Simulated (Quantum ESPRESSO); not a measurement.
# KTaO3 (Pm-3m): zone-centre phonons, part 2 of 3

Aim: the zone-centre modes of KTaO3 (Pm-3m).

Quantum ESPRESSO 7.5; DFT LDA, scalar-relativistic, plane waves, PseudoDojo norm-conserving pseudopotentials.

So far. Step 2 (A probe with smearing): A gap of 2.1 eV opens on this mesh, so the crystal is taken as an insulator; the start stands at -7.6 GPa. Step 4 (Self-consistent run for the response): The cell stands at -0.029 GPa, close enough for phonons. The relaxed cell has a = 3.939 Å (conventional setting).

### Step 5. Zone-centre response

At q = 0 one unit cell holds all displacements; symmetry groups them into irreducible representations that are solved one by one. The response to a field gives ε∞ and the Born charges, which polar modes need.

ph.in reads:

```
phonons
&INPUTPH
  prefix = 'x'
  outdir = './tmp'
  fildyn = 'g.dyn'
  tr2_ph = 1.0d-18
  epsil  = .true.
/
0.000000000000 0.000000000000 0.000000000000
```

Run with:

```sh
OMP_NUM_THREADS=1 mpirun -n 4 ph.x -nk 4 -in ph.in > ph.out
```

Log:

```text
[banners, grids, parts of the stress and lines that vanish by symmetry left out]
[banner, memory and clock lines left out]
Program PHONON v.7.5

     ./tmp/x.save/

     IMPORTANT: XC functional enforced from input :
     Exchange-correlation= PW
                           (   1   4   0   0   0   0   0)
     Any further DFT definition will be discarded
     Please, verify this is what you really want

     G-vector sticks info

     Reading collected, re-writing distributed wavefunctions in ./tmp/

     Number and degeneracy of irreps per q-point
       N         xq(1)         xq(2)         xq(3)   N irreps
       1   0.000000000   0.000000000   0.000000000       5
        3   3   3   3   3

     Calculation of q =    0.0000000   0.0000000   0.0000000

     phonons

     bravais-lattice index     =            1
     lattice parameter (alat)  =       7.4428  a.u.
     unit-cell volume          =     412.2983 (a.u.)^3
     number of atoms/cell      =            5
     number of atomic types    =            3
     kinetic-energy cut-off    =      84.0000  Ry
     charge density cut-off    =     336.0000  Ry
     convergence threshold     =      1.0E-18
     beta                      =       0.7000
     number of iterations used =            4
     Exchange-correlation= PW
                           (   1   4   0   0   0   0   0)

     celldm(1)=    7.44281  celldm(2)=    0.00000  celldm(3)=    0.00000
     celldm(4)=    0.00000  celldm(5)=    0.00000  celldm(6)=    0.00000

     crystal axes: (cart. coord. in units of alat)
               a(1) = (  1.0000  0.0000  0.0000 )
               a(2) = (  0.0000  1.0000  0.0000 )
               a(3) = (  0.0000  0.0000  1.0000 )

     reciprocal axes: (cart. coord. in units 2 pi/alat)
               b(1) = (  1.0000  0.0000  0.0000 )
               b(2) = (  0.0000  1.0000  0.0000 )
               b(3) = (  0.0000  0.0000  1.0000 )

     Atoms inside the unit cell:

     Cartesian axes

     site n.  atom      mass           positions (alat units)
        1  K      39.0983   tau(    1) = (    0.50000    0.50000    0.50000  )
        2  Ta    180.9479   tau(    2) = (    0.00000    0.00000    0.00000  )
        3  O      15.9990   tau(    3) = (    0.50000    0.00000    0.00000  )
        4  O      15.9990   tau(    4) = (    0.00000    0.50000    0.00000  )
        5  O      15.9990   tau(    5) = (    0.00000    0.00000    0.50000  )

     Computing dynamical matrix for
                    q = (   0.0000000   0.0000000   0.0000000 )

     49 Sym.Ops. (with q -> -q+G )

     G cutoff =  471.4698  (  42931 G-vectors)     FFT grid: ( 45, 45, 45)
     number of k points=    20
                       cart. coord. in units 2pi/alat
        k(    1) = (   0.0000000   0.0000000   0.0000000), wk =   0.0092593
        k(    2) = (   0.0000000   0.0000000   0.1666667), wk =   0.0555556
        k(    3) = (   0.0000000   0.0000000   0.3333333), wk =   0.0555556
        [... further k-points left out ...]

     PseudoPot. # 1 for K  read from file:
     ./pseudo/K.upf
     Pseudo is Norm-conserving + core correction, Zval =  9.0

     PseudoPot. # 2 for Ta read from file:
     ./pseudo/Ta.upf
     Pseudo is Norm-conserving + core correction, Zval = 13.0

     PseudoPot. # 3 for O  read from file:
     ./pseudo/O.upf
     Pseudo is Norm-conserving + core correction, Zval =  6.0

     Mode symmetry, O_h (m-3m)  point group:

     Electric field:
     Dielectric constant
     Born effective charges as d Force / d E

     Atomic displacements:
     There are    5 irreducible representations

     Representation     1      3 modes -  To be done

     Representation     2      3 modes -  To be done

     Representation     3      3 modes -  To be done

     Representation     4      3 modes -  To be done

     Representation     5      3 modes -  To be done

     Alpha used in Ewald sum =   2.8000

     Electric Fields Calculation

      iter #   1   av.it.:   8.0
      thresh= 1.000E-02 alpha_mix =  0.700 |ddv_scf|^2 =  2.330E-08

      [... iterations left out ...]
      iter #   9   av.it.:  15.1
      thresh= 2.921E-10 alpha_mix =  0.700 |ddv_scf|^2 =  2.011E-19

     End of electric fields calculation

          Dielectric constant in cartesian axis

          (       5.438390706       0.000000000       0.000000000 )
          (       0.000000000       5.438390706       0.000000000 )
          (       0.000000000       0.000000000       5.438390706 )

          Effective charges (d Force / dE) in cartesian axis without acoustic sum rule applied (asr)

           atom    1  K     Mean Z*:        1.15459
      Ex  (        1.15459        0.00000        0.00000 )
      Ey  (        0.00000        1.15459        0.00000 )
      Ez  (        0.00000        0.00000        1.15459 )
           atom    2  Ta    Mean Z*:        8.72003
      Ex  (        8.72003        0.00000        0.00000 )
      Ey  (        0.00000        8.72003        0.00000 )
      Ez  (        0.00000        0.00000        8.72003 )
           atom    3  O     Mean Z*:       -3.30103
      Ex  (       -6.49530        0.00000        0.00000 )
      Ey  (        0.00000       -1.70390        0.00000 )
      Ez  (        0.00000        0.00000       -1.70390 )
           atom    4  O     Mean Z*:       -3.30103
      Ex  (       -1.70390        0.00000        0.00000 )
      Ey  (        0.00000       -6.49530        0.00000 )
      Ez  (        0.00000        0.00000       -1.70390 )
           atom    5  O     Mean Z*:       -3.30103
      Ex  (       -1.70390        0.00000        0.00000 )
      Ey  (        0.00000       -1.70390        0.00000 )
      Ez  (        0.00000        0.00000       -6.49530 )

          Effective charges Sum: Mean:       -0.02847
             -0.02847        0.00000        0.00000
              0.00000       -0.02847        0.00000
              0.00000        0.00000       -0.02847

          Effective charges (d Force / dE) in cartesian axis with asr applied:
           atom    1  K     Mean Z*:        1.16029
      E*x (        1.16029        0.00000        0.00000 )
      E*y (        0.00000        1.16029        0.00000 )
      E*z (        0.00000        0.00000        1.16029 )
           atom    2  Ta    Mean Z*:        8.72572
      E*x (        8.72572        0.00000        0.00000 )
      E*y (        0.00000        8.72572        0.00000 )
      E*z (        0.00000        0.00000        8.72572 )
           atom    3  O     Mean Z*:       -3.29534
      E*x (       -6.48960        0.00000        0.00000 )
      E*y (        0.00000       -1.69820        0.00000 )
      E*z (        0.00000        0.00000       -1.69820 )
           atom    4  O     Mean Z*:       -3.29534
      E*x (       -1.69820        0.00000        0.00000 )
      E*y (        0.00000       -6.48960        0.00000 )
      E*z (        0.00000        0.00000       -1.69820 )
           atom    5  O     Mean Z*:       -3.29534
      E*x (       -1.69820        0.00000        0.00000 )
      E*y (        0.00000       -1.69820        0.00000 )
      E*z (        0.00000        0.00000       -6.48960 )

     Representation #   1 modes #   1   2   3

     Self-consistent Calculation

      iter #   1   av.it.:   8.1
      thresh= 1.000E-02 alpha_mix =  0.700 |ddv_scf|^2 =  5.802E-07

      [... iterations left out ...]
      iter #   9   av.it.:  15.6
      thresh= 1.412E-10 alpha_mix =  0.700 |ddv_scf|^2 =  9.268E-20

     End of self-consistent calculation

     Convergence has been achieved

     Representation #   2 modes #   4   5   6

     Self-consistent Calculation

      iter #   1   av.it.:   8.7
      thresh= 1.000E-02 alpha_mix =  0.700 |ddv_scf|^2 =  1.369E-06

      [... iterations left out ...]
      iter #   9   av.it.:  15.2
      thresh= 2.478E-10 alpha_mix =  0.700 |ddv_scf|^2 =  1.971E-19

     End of self-consistent calculation

     Convergence has been achieved

     Representation #   3 modes #   7   8   9

     Self-consistent Calculation

      iter #   1   av.it.:   7.1
      thresh= 1.000E-02 alpha_mix =  0.700 |ddv_scf|^2 =  6.395E-07

      [... iterations left out ...]
      iter #   8   av.it.:  15.3
      thresh= 6.457E-10 alpha_mix =  0.700 |ddv_scf|^2 =  2.430E-19

     End of self-consistent calculation

     Convergence has been achieved

     Representation #   4 modes #  10  11  12

     Self-consistent Calculation

      iter #   1   av.it.:   8.0
      thresh= 1.000E-02 alpha_mix =  0.700 |ddv_scf|^2 =  7.374E-07

      [... iterations left out ...]
      iter #   9   av.it.:  15.4
      thresh= 1.807E-10 alpha_mix =  0.700 |ddv_scf|^2 =  1.557E-19

     End of self-consistent calculation

     Convergence has been achieved

     Representation #   5 modes #  13  14  15

     Self-consistent Calculation

      iter #   1   av.it.:   8.1
      thresh= 1.000E-02 alpha_mix =  0.700 |ddv_scf|^2 =  2.331E-07

      [... iterations left out ...]
      iter #   7   av.it.:  16.2
      thresh= 2.437E-10 alpha_mix =  0.700 |ddv_scf|^2 =  3.908E-20

     End of self-consistent calculation

     Convergence has been achieved

     Number of q in the star =    1
     List of q in the star:
          1   0.000000000   0.000000000   0.000000000

          Dielectric constant in cartesian axis

          (       5.438390706       0.000000000       0.000000000 )
          (       0.000000000       5.438390706       0.000000000 )
          (       0.000000000       0.000000000       5.438390706 )

          Effective charges (d Force / dE) in cartesian axis without acoustic sum rule applied (asr)

           atom    1  K     Mean Z*:        1.15459
      Ex  (        1.15459        0.00000        0.00000 )
      Ey  (        0.00000        1.15459        0.00000 )
      Ez  (        0.00000        0.00000        1.15459 )
           atom    2  Ta    Mean Z*:        8.72003
      Ex  (        8.72003        0.00000        0.00000 )
      Ey  (        0.00000        8.72003        0.00000 )
      Ez  (        0.00000        0.00000        8.72003 )
           atom    3  O     Mean Z*:       -3.30103
      Ex  (       -6.49530        0.00000        0.00000 )
      Ey  (        0.00000       -1.70390        0.00000 )
      Ez  (        0.00000        0.00000       -1.70390 )
           atom    4  O     Mean Z*:       -3.30103
      Ex  (       -1.70390        0.00000        0.00000 )
      Ey  (        0.00000       -6.49530        0.00000 )
      Ez  (        0.00000        0.00000       -1.70390 )
           atom    5  O     Mean Z*:       -3.30103
      Ex  (       -1.70390        0.00000        0.00000 )
      Ey  (        0.00000       -1.70390        0.00000 )
      Ez  (        0.00000        0.00000       -6.49530 )

          Effective charges Sum: Mean:       -0.02847
             -0.02847        0.00000        0.00000
              0.00000       -0.02847        0.00000
              0.00000        0.00000       -0.02847

          Effective charges (d Force / dE) in cartesian axis with asr applied:
           atom    1  K     Mean Z*:        1.16029
      E*x (        1.16029        0.00000        0.00000 )
      E*y (        0.00000        1.16029        0.00000 )
      E*z (        0.00000        0.00000        1.16029 )
           atom    2  Ta    Mean Z*:        8.72572
      E*x (        8.72572        0.00000        0.00000 )
      E*y (        0.00000        8.72572        0.00000 )
      E*z (        0.00000        0.00000        8.72572 )
           atom    3  O     Mean Z*:       -3.29534
      E*x (       -6.48960        0.00000        0.00000 )
      E*y (        0.00000       -1.69820        0.00000 )
      E*z (        0.00000        0.00000       -1.69820 )
           atom    4  O     Mean Z*:       -3.29534
      E*x (       -1.69820        0.00000        0.00000 )
      E*y (        0.00000       -6.48960        0.00000 )
      E*z (        0.00000        0.00000       -1.69820 )
           atom    5  O     Mean Z*:       -3.29534
      E*x (       -1.69820        0.00000        0.00000 )
      E*y (        0.00000       -1.69820        0.00000 )
      E*z (        0.00000        0.00000       -6.48960 )

     Diagonalizing the dynamical matrix

     q = (    0.000000000   0.000000000   0.000000000 )

 **************************************************************************
     freq (    1) =      -0.042228 [THz] =      -1.408562 [cm-1]
     freq (    2) =      -0.042228 [THz] =      -1.408562 [cm-1]
     freq (    3) =      -0.042228 [THz] =      -1.408562 [cm-1]
     freq (    4) =       2.742371 [THz] =      91.475640 [cm-1]
     freq (    5) =       2.742371 [THz] =      91.475640 [cm-1]
     freq (    6) =       2.742371 [THz] =      91.475640 [cm-1]
     freq (    7) =       5.527542 [THz] =     184.378958 [cm-1]
     freq (    8) =       5.527542 [THz] =     184.378958 [cm-1]
     freq (    9) =       5.527542 [THz] =     184.378958 [cm-1]
     freq (   10) =       7.460313 [THz] =     248.849239 [cm-1]
     freq (   11) =       7.460313 [THz] =     248.849239 [cm-1]
     freq (   12) =       7.460313 [THz] =     248.849239 [cm-1]
     freq (   13) =      16.652785 [THz] =     555.477131 [cm-1]
     freq (   14) =      16.652785 [THz] =     555.477131 [cm-1]
     freq (   15) =      16.652785 [THz] =     555.477131 [cm-1]
 **************************************************************************

     Mode symmetry, O_h (m-3m)  point group:

     freq (   1-   3) =         -1.4  [cm-1]   --> T_1u G_15  G_4- I
     freq (   4-   6) =         91.5  [cm-1]   --> T_1u G_15  G_4- I
     freq (   7-   9) =        184.4  [cm-1]   --> T_1u G_15  G_4- I
     freq (  10-  12) =        248.8  [cm-1]   --> T_2u G_25  G_5-
     freq (  13-  15) =        555.5  [cm-1]   --> T_1u G_15  G_4- I
```

Elapsed: 11 min, on 4 MPI ranks of Arm Neoverse V1, shared host; 45 min of CPU time.

Read from the output:

- miss of the charge sum rule: 0.02848 e
- largest acoustic frequency at the zone centre before the sum rule: -1.41 cm⁻¹
- highest optical zone-centre mode (no LO-TO term): 555.5 cm⁻¹
- lowest optical zone-centre mode: 91.48 cm⁻¹
- mean high-frequency dielectric constant: 5.438
- largest Born charge in size (third of the trace): 8.72 e

Born charge (rows field, columns displacement), before the sum rule (e), principal values of the symmetric part by kind of site:

```
atom  atoms with these values    low  middle   high   mean
  K1                        1   1.15    1.15   1.15   1.15
 Ta2                        1   8.72    8.72   8.72   8.72
  O3                        3  -6.50   -1.70  -1.70  -3.30
```

In full for Ta2:

```
8.72 0.00 0.00
0.00 8.72 0.00
0.00 0.00 8.72
```

High-frequency dielectric tensor:

```
5.44 0.00 0.00
0.00 5.44 0.00
0.00 0.00 5.44
```

The acoustic modes at Γ come out as far as 1.4 cm⁻¹ from zero, where they should vanish, a small numerical error; the Born charges miss their sum rule by 0.028 e, which is fair.

(Continued in part 3 of 3.)

[Host names and launcher messages were left out of these logs when they were recorded.]

[Logs are printed without paths, hosts, clocks, repeated set-up lines and the standing remarks that a program may print on its own settings, such as how far it seeks lower states.]

[Hosts, paths, dates, database ids (printed as entryN), source tags and the programs' standing remarks are cut or masked in the printed files.]
